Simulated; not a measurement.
Records of electronic-structure calculations.

```xyz
37
Lattice="3.147 0.000 0.000 0.000 3.147 0.000 0.000 0.000 78.469" Properties=species:S:1:pos:R:3 subject="Mo(100) / 5.0 Å / 7 layers Ta(100) / 4.5 Å / Mo(100): current against voltage" method="plane-wave DFT, PBE, PAW files; density and current solved under bias between two reservoirs (Landauer), atoms on ideal sites" program="unnamed code" settings_of_one_run="cutoff 420 eV, 6×6×1 k-mesh, Fermi-Dirac occupations, smearing width 0.1 eV, lead face Mo(100), film Ta(100), film layers 7, gap left 5 Å, gap right 4.5 Å" cost="2 runs, 63 min in all on 8 threads of Arm Neoverse N1, shared host (the runs of this entry)" notes="The program’s warnings: xc potential rough in thin density. On every other k-point the current without the probe differs by up to 84 % (at 0.5 V), so these currents give the order of magnitude alone. Spin-orbit coupling is left out, which matters for Ta." conductance_at_0_v_with_the_probe="5.0e13 S/m²" current_density_at_0p5_v_with_the_probe="2.46e13 A/m²" voltage_drop_at_0p5_v_with_the_probe="0.466 V"
Mo    0.000    0.000    7.000
Mo    1.573    1.573    8.573
Mo    0.000    0.000   10.147
Mo    1.573    1.573   11.720
Mo    0.000    0.000   13.294
Mo    1.573    1.573   14.868
Mo    0.000    0.000   16.441
Mo    1.573    1.573   18.014
Mo    0.000    0.000   19.588
Mo    1.573    1.573   21.161
Mo    0.000    0.000   22.735
Mo    1.573    1.573   24.308
Mo    0.000    0.000   25.882
Mo    1.573    1.573   27.455
Mo    0.000    0.000   29.029
Ta    1.573    1.573   34.029
Ta    0.000    0.000   35.848
Ta    1.573    1.573   37.666
Ta    0.000    0.000   39.485
Ta    1.573    1.573   41.303
Ta    0.000    0.000   43.122
Ta    1.573    1.573   44.940
Mo    0.000    0.000   49.440
Mo    1.573    1.573   51.014
Mo    0.000    0.000   52.587
Mo    1.573    1.573   54.161
Mo    0.000    0.000   55.734
Mo    1.573    1.573   57.308
Mo    0.000    0.000   58.881
Mo    1.573    1.573   60.455
Mo    0.000    0.000   62.028
Mo    1.573    1.573   63.602
Mo    0.000    0.000   65.175
Mo    1.573    1.573   66.749
Mo    0.000    0.000   68.322
Mo    1.573    1.573   69.896
Mo    0.000    0.000   71.469
```

[Logs are printed without paths, hosts, clocks, repeated set-up lines and the standing remarks that a program may print on its own settings, such as how far it seeks lower states.]

[Hosts, paths, dates, database ids (printed as entryN), source tags and the programs' standing remarks are cut or masked in the printed files.]
